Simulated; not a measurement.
# Simulated STM of Rh(111)-(2x1)-Cu, fcc site, part 2 of 2

Aim: Tersoff-Hamann images and vacuum spectra of Rh(111)-(2x1)-Cu, fcc site.

Plane-wave DFT, PBE-D3(BJ), built-in PAW (the session's first sound run).

So far, work function, upper face (eV): step 2 (relaxing the slab) 4.05; step 3 (images and spectra) 4.04.

## (4) Another functional: hamiltonian.xc = "rpbe"

This step: plane-wave DFT, RPBE, built-in PAW; Tersoff-Hamann images, but for the change named below.

The geometry is kept and the functional is RPBE; other changes against the main runs: but for the change named below files and no dispersion term, which doesn't act on the electrons.

input.yaml

```yaml
crystal:
  lattice:
    - [5.3740115369, 0.0, 0.0]
    - [1.3435028843, 2.3270152556, 0.0]
    - [0.0, 0.0, 25.905849293]
  atoms:
    - { symbol: Rh, position: [0.0, 0.0, 0.3281112271] }
    - { symbol: Rh, position: [0.5, 0.0, 0.3281112271] }
    - { symbol: Rh, position: [0.16666667, 0.33333333, 0.4127998624] }
    - { symbol: Rh, position: [0.66666667, 0.33333333, 0.4127998624] }
    - { symbol: Rh, position: [0.3342714787, 0.6657285213, 0.4966243355] }
    - { symbol: Rh, position: [0.8325294279, 0.6674705721, 0.4967940765] }
    - { symbol: Rh, position: [-0.0051647357, 0.0051647357, 0.580155158] }
    - { symbol: Rh, position: [0.5035377313, -0.0035377313, 0.5811137845] }
    - { symbol: Cu, position: [0.1590095201, 0.3409904799, 0.6573482707] }
kpoints:
  mp_grid: { grid: [12, 24, 1] }
hamiltonian:
  xc: rpbe
scf:
  occupations: { method: fermi_dirac, width: 0.05 }
  convergence: { dr2_threshold: 1.0e-09 }
  n_extra_bands: 20
efield:
  axis: 3
  dipole_correction: true
  ramp_position: 0.97
  ramp_width: 0.06
output:
  band_densities: [{ e_range: [-0.4, 0] }, { e_range: [0, 0.4] }]
  write_potential: true
  write_density: true
  volumetric_format: npy
```

Launch:

```bash
$ dft run input.yaml --threads 4 --pin off --max-ram 6144MiB --backend cpu --events-out ev --progress --plain --runs-dir out
```

The job ended after 82 s (4 threads of Intel Xeon at 2.60GHz (Ice Lake), shared host; peak memory 2.9 GiB; 5.4 min of CPU time).

This step gave:

```
energy at zero smearing        : -57910.1139 eV
work function, upper face      : 3.867 eV
work function, lower face      : 4.987 eV
dipole along the normal        : 0.07745 e·Å
decay constant at -0.4 V       : 1.069 Å⁻¹
decay constant at +0.4 V       : 1.006 Å⁻¹
step between the vacuum levels : -1.121 eV
```

Tip height over the top atom over a1 and a2. Constant current at the density 4.215e-05 e/Å^3, sample bias -0.4 V.

Values in Å, 12 rows by 16 columns, each cell a mean:
```
3.59 3.64 3.66 3.66 3.64 3.60 3.54 3.46 3.36 3.27 3.21 3.21 3.26 3.35 3.44 3.52
3.59 3.64 3.66 3.66 3.64 3.60 3.54 3.46 3.36 3.27 3.21 3.21 3.26 3.35 3.44 3.52
3.60 3.64 3.66 3.66 3.64 3.60 3.54 3.46 3.36 3.27 3.21 3.21 3.26 3.35 3.44 3.52
3.60 3.64 3.66 3.66 3.64 3.60 3.53 3.46 3.35 3.27 3.21 3.21 3.26 3.35 3.44 3.53
3.60 3.64 3.66 3.66 3.64 3.60 3.53 3.45 3.35 3.26 3.21 3.21 3.26 3.35 3.44 3.53
3.60 3.64 3.66 3.66 3.64 3.60 3.54 3.45 3.35 3.26 3.21 3.21 3.26 3.35 3.44 3.53
3.60 3.64 3.67 3.67 3.65 3.60 3.54 3.46 3.35 3.26 3.20 3.20 3.26 3.34 3.44 3.53
3.60 3.64 3.67 3.67 3.65 3.60 3.54 3.46 3.35 3.26 3.20 3.20 3.25 3.34 3.44 3.52
3.60 3.64 3.67 3.67 3.65 3.61 3.54 3.46 3.36 3.26 3.21 3.20 3.25 3.34 3.43 3.52
3.59 3.64 3.66 3.67 3.65 3.61 3.54 3.46 3.36 3.27 3.21 3.20 3.25 3.34 3.43 3.52
3.59 3.64 3.66 3.66 3.65 3.61 3.54 3.46 3.36 3.27 3.21 3.21 3.26 3.34 3.43 3.52
3.59 3.64 3.66 3.66 3.64 3.60 3.54 3.46 3.36 3.27 3.21 3.21 3.26 3.34 3.43 3.52
```
Columns: a1 from 0 to 0.944; rows upwards: a2 from 0 to 0.944.

Tip height over the top atom over a1 and a2. Constant current at the density 7.638e-05 e/Å^3, sample bias +0.4 V.

Values in Å, 12 rows by 16 columns, each cell a mean:
```
3.60 3.65 3.67 3.67 3.65 3.60 3.53 3.45 3.33 3.24 3.18 3.19 3.25 3.35 3.44 3.53
3.61 3.65 3.67 3.67 3.64 3.60 3.53 3.44 3.33 3.24 3.18 3.19 3.25 3.35 3.45 3.53
3.61 3.65 3.67 3.67 3.64 3.60 3.53 3.44 3.33 3.24 3.18 3.19 3.26 3.35 3.45 3.54
3.61 3.65 3.67 3.67 3.64 3.60 3.53 3.44 3.33 3.24 3.18 3.19 3.26 3.35 3.45 3.54
3.61 3.66 3.68 3.67 3.65 3.60 3.53 3.44 3.33 3.23 3.18 3.19 3.25 3.35 3.45 3.54
3.62 3.66 3.68 3.67 3.65 3.60 3.53 3.44 3.32 3.23 3.17 3.18 3.25 3.35 3.45 3.54
3.62 3.66 3.68 3.68 3.65 3.60 3.53 3.44 3.32 3.23 3.17 3.18 3.25 3.35 3.45 3.54
3.61 3.66 3.68 3.68 3.65 3.60 3.53 3.44 3.33 3.23 3.17 3.18 3.24 3.34 3.45 3.54
3.61 3.66 3.68 3.68 3.65 3.61 3.53 3.44 3.33 3.23 3.17 3.18 3.24 3.34 3.44 3.53
3.61 3.65 3.68 3.68 3.65 3.61 3.54 3.45 3.33 3.24 3.18 3.18 3.24 3.34 3.44 3.53
3.61 3.65 3.67 3.67 3.65 3.61 3.54 3.45 3.33 3.24 3.18 3.18 3.24 3.34 3.44 3.53
3.60 3.65 3.67 3.67 3.65 3.60 3.54 3.45 3.33 3.24 3.18 3.19 3.25 3.34 3.44 3.53
```
Columns: a1 from 0 to 0.944; rows upwards: a2 from 0 to 0.944.

The work function comes to 3.87 eV, -0.17 eV from the first level.

## (5) Another functional: hamiltonian.xc = "r2scan"

This step: plane-wave DFT, r2SCAN, built-in PAW; Tersoff-Hamann images, but for the change named below.

The geometry is kept and the functional is r2SCAN; other changes against the main runs: but for the change named below files, cutoff 420 → 500 and no dispersion term, which doesn't act on the electrons.

Edit input.yaml of step 4 so:

```diff
@@ -18,3 +18,3 @@
 hamiltonian:
-  xc: rpbe
+  xc: r2scan
 scf:
```

Run time: 3.3 min. Hardware: 4 threads; peak memory 4 GiB.

This step gave:

| Item | Value |
| --- | --- |
| energy at zero smearing | -57949.4485 eV |
| work function, upper face | 4.002 eV |
| work function, lower face | 5.162 eV |
| dipole along the normal | 0.08020 e·Å |
| decay constant at -0.4 V | 1.120 Å⁻¹ |
| decay constant at +0.4 V | 1.058 Å⁻¹ |
| step between the vacuum levels | -1.161 eV |

Tip height over the top atom over a1 and a2. Constant current at the density 3.209e-05 e/Å^3, sample bias -0.4 V.

Ten even steps from '_' (3.22 Å) to '@' (3.66 Å):
```
%%@@@@@@@@@@%%##**++--::______..::==++##
%%@@@@@@@@@@%%##**++--::______..::==++##
%%@@@@@@@@@@%%##**++--::______..::==++##
%%@@@@@@@@@@%%##**++--::______..::==++##
%%@@@@@@@@@@%%##**++--..______..::==++##
%%@@@@@@@@@@%%##**++--..______..::==++##
%%@@@@@@@@@@%%##**++--..______..::==++##
%%@@@@@@@@@@%%##**++--..______..::==++##
%%@@@@@@@@@@%%##**++--..______..::==++##
%%@@@@@@@@@@%%##**++--..______..::==++##
%%@@@@@@@@@@%%##**++--..______..::==++##
%%@@@@@@@@@@%%##**++--..______..::==++##
%%@@@@@@@@@@%%##**++--..______..::==++##
%%@@@@@@@@@@%%##**++--..______..::==++##
%%@@@@@@@@@@%%##**++--..______..::==++##
%%@@@@@@@@@@%%##**++--..______..::==++##
%%@@@@@@@@@@%%##**++--..______..::==++##
%%@@@@@@@@@@%%##**++--::______..::==++##
%%@@@@@@@@@@%%##**++--::______..::==++##
%%@@@@@@@@@@%%##**++--::______..::==++##
```
Columns: a1 from 0 to 0.95; rows upwards: a2 from 0 to 0.95.

Tip height over the top atom over a1 and a2. Constant current at the density 5.392e-05 e/Å^3, sample bias +0.4 V.

Values in Å, 12 rows by 16 columns, each cell a mean:
```
3.60 3.64 3.66 3.66 3.63 3.59 3.53 3.45 3.35 3.27 3.22 3.22 3.29 3.37 3.45 3.53
3.60 3.64 3.66 3.66 3.63 3.59 3.52 3.45 3.35 3.27 3.22 3.23 3.29 3.37 3.45 3.53
3.60 3.64 3.66 3.66 3.63 3.58 3.52 3.44 3.34 3.27 3.22 3.23 3.29 3.37 3.46 3.53
3.60 3.64 3.66 3.66 3.63 3.58 3.52 3.44 3.34 3.27 3.22 3.22 3.29 3.37 3.46 3.54
3.61 3.64 3.66 3.66 3.63 3.58 3.52 3.44 3.34 3.26 3.22 3.22 3.29 3.37 3.46 3.54
3.61 3.65 3.66 3.66 3.63 3.59 3.52 3.44 3.34 3.26 3.22 3.22 3.28 3.37 3.46 3.54
3.61 3.65 3.67 3.66 3.64 3.59 3.52 3.44 3.34 3.26 3.21 3.22 3.28 3.37 3.46 3.54
3.61 3.65 3.67 3.67 3.64 3.59 3.52 3.44 3.34 3.26 3.21 3.22 3.28 3.36 3.45 3.53
3.60 3.64 3.67 3.67 3.64 3.59 3.53 3.45 3.34 3.26 3.21 3.21 3.28 3.36 3.45 3.53
3.60 3.64 3.66 3.66 3.64 3.59 3.53 3.45 3.35 3.27 3.22 3.22 3.28 3.36 3.45 3.53
3.60 3.64 3.66 3.66 3.64 3.59 3.53 3.45 3.35 3.27 3.22 3.22 3.28 3.36 3.45 3.53
3.60 3.64 3.66 3.66 3.63 3.59 3.53 3.45 3.35 3.27 3.22 3.22 3.28 3.36 3.45 3.53
```
Columns: a1 from 0 to 0.95; rows upwards: a2 from 0 to 0.95.

The work function comes to 4.00 eV, -0.04 eV from the first level.

## (6) Varying the input

This step: plane-wave DFT, PBE-D3(BJ), built-in PAW; Tersoff-Hamann images.

A run with a changed input: it repeats the earlier run that gave the images with kpoints.mp_grid.grid from [12, 24, 1] to [4, 7, 1]; its output block differs too.

Edit input.yaml of step 5 so:

```diff
@@ -16,5 +16,6 @@
 kpoints:
-  mp_grid: { grid: [12, 24, 1] }
+  mp_grid: { grid: [4, 7, 1] }
 hamiltonian:
-  xc: r2scan
+  xc: pbe
+  dispersion: d3bj
 scf:
```

Elapsed: 15 s, on 4 threads; peak memory 1.2 GiB.

| quantity | this run | earlier run | difference |
| --- | --- | --- | --- |
| work function, upper face (eV) | 4.035 | 4.039 | -0.0033 |
| work function, lower face (eV) | 5.137 | 5.168 | -0.031 |
| dipole along the normal (e·Å) | 0.07610 | 0.07803 | -0.0019 |
| decay constant at -0.4 V (Å⁻¹) | 1.094 | 1.102 | -0.0073 |
| corrugation at -0.4 V, setpoint from 3.5 Å (Å) | 0.3860 | 0.4800 | -0.094 |
| decay constant at +0.4 V (Å⁻¹) | 1.106 | 1.040 | 0.066 |
| corrugation at +0.4 V, setpoint from 3.5 Å (Å) | 0.9550 | 0.5209 | 0.43 |

What moves beyond 0.01 in its unit (for the dipole 0.5 % and 5e-5 e·Å, for corrugations under 0.1 Å a tenth of their size): corrugation at +0.4 V, setpoint from 3.5 Å (+0.434 Å), corrugation at -0.4 V, setpoint from 3.5 Å (-0.094 Å), decay constant at +0.4 V (+0.0657 Å⁻¹), dipole along the normal (-0.00193 e·Å) and work function, lower face (-0.0312 eV).

The change shows in the results, which are not taken further.

## (7) What came out

```json
{"work function": "4.04 eV", "filled states, sample bias -0.05 V, setpoint the mean density at 3.5 Å": "corrugation 0.46 Å, highest over Cu", "filled states, sample bias -0.4 V, setpoint the mean density at 3.5 Å": "corrugation 0.48 Å, highest over Cu", "filled states, sample bias -1.2 V, setpoint the mean density at 3.5 Å": "corrugation 0.49 Å, highest over Cu", "empty states, sample bias +0.05 V, setpoint the mean density at 3.5 Å": "corrugation 0.59 Å, highest over Cu", "empty states, sample bias +0.4 V, setpoint the mean density at 3.5 Å": "corrugation 0.52 Å, highest over Cu", "empty states, sample bias +1.2 V, setpoint the mean density at 3.5 Å": "corrugation 0.58 Å, highest over Cu"}
```

What this shows: The bright spots lie over Cu in the filled states and over Cu in the empty states, with corrugations from 0.46 to 0.59 Å. Between 3 and 5 Å the density falls as exp(−2κz) with κ from 0.99 to 1.15 Å⁻¹, so the current drops by a factor of 7.2 to 9.9 per ångström. Windows of 0.1 eV or less hold few states of the mesh, so their images are sensitive to sampling. The Tersoff-Hamann model takes an s-wave tip and leaves out forces between tip and sample. The in-plane cell was held at the value typed in, not relaxed. Spin-orbit coupling is left out, which matters for the bands of elements this heavy.

[Logs are printed without paths, hosts, clocks, repeated set-up lines and the standing remarks that a program may print on its own settings, such as how far it seeks lower states.]

[Hosts, paths, dates, database ids (printed as entryN), source tags and the programs' standing remarks are cut or masked in the printed files.]
